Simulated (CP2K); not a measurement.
Two runs for the C K edge of acetic acid. Run A: CP2K XAS_TDP, all-electron GAPW, PBEh(45%), aug-cc-pVDZ, TDA, no relativity. Run B differs in one setting.

First lines with a strength over 0.0015. A:

```
                    atom  energy (eV)  states  strength, one atom
C1 (bonded to C and 3 H)       283.49       1              0.0015
                               284.18       1              0.0037
                               285.12       1              0.0249
                               285.24       1              0.0208
                               285.40       1              0.0057
C2 (bonded to C and 2 O)       283.53       1              0.0784
                               287.98       1              0.0019
                               289.57       1              0.0021
                               289.73       1              0.0080
                               290.15       1              0.0238
```

B:

```
                    atom  energy (eV)  states  strength, one atom
C1 (bonded to C and 3 H)       269.85       1              0.0020
                               270.42       1              0.0036
                               270.49       1              0.0040
                               272.92       1              0.0057
                               273.19       1              0.0031
C2 (bonded to C and 2 O)       272.08       1              0.0478
                               274.12       1              0.0016
                               274.60       1              0.0018
                               274.85       1              0.0036
                               276.44       1              0.0026
```

Question: Which was it: scalar relativity switched on, the basis, GW2X switched on, the functional?

The functional (functional from PBEh(45%) to PBE; the lines alone don't name the new value). A functional moves all lines by electronvolts and changes their spacings and strengths. Against PBEh(45%) in aug-cc-pVDZ, the leading line moves by -11.45 eV, to 272.08 eV; the strength of C2's goes from 0.0784 to 0.0478. For C1 the rule picks another line of the list in the two runs, so no shift is given. The next line of C2 over the strength cut lies 2.04 eV higher, against 4.45.

Wall times of the underlying runs (CP2K, core-level spectrum, C2H4O2, 8 atoms, basis aug-cc-pVDZ), all on 2 threads of Arm Neoverse V2, shared host:

| level | wall time |
| --- | --- |
| PBEh(45%), all-electron | 41 s |
| PBE, all-electron | 32 s |

[Banner, clock and machine lines of the logs are left out without a mark of their own.]

[Logs are printed without paths, hosts, clocks, repeated set-up lines and the standing remarks that a program may print on its own settings, such as how far it seeks lower states.]

[Hosts, paths, dates, database ids (printed as entryN), source tags and the programs' standing remarks are cut or masked in the printed files.]
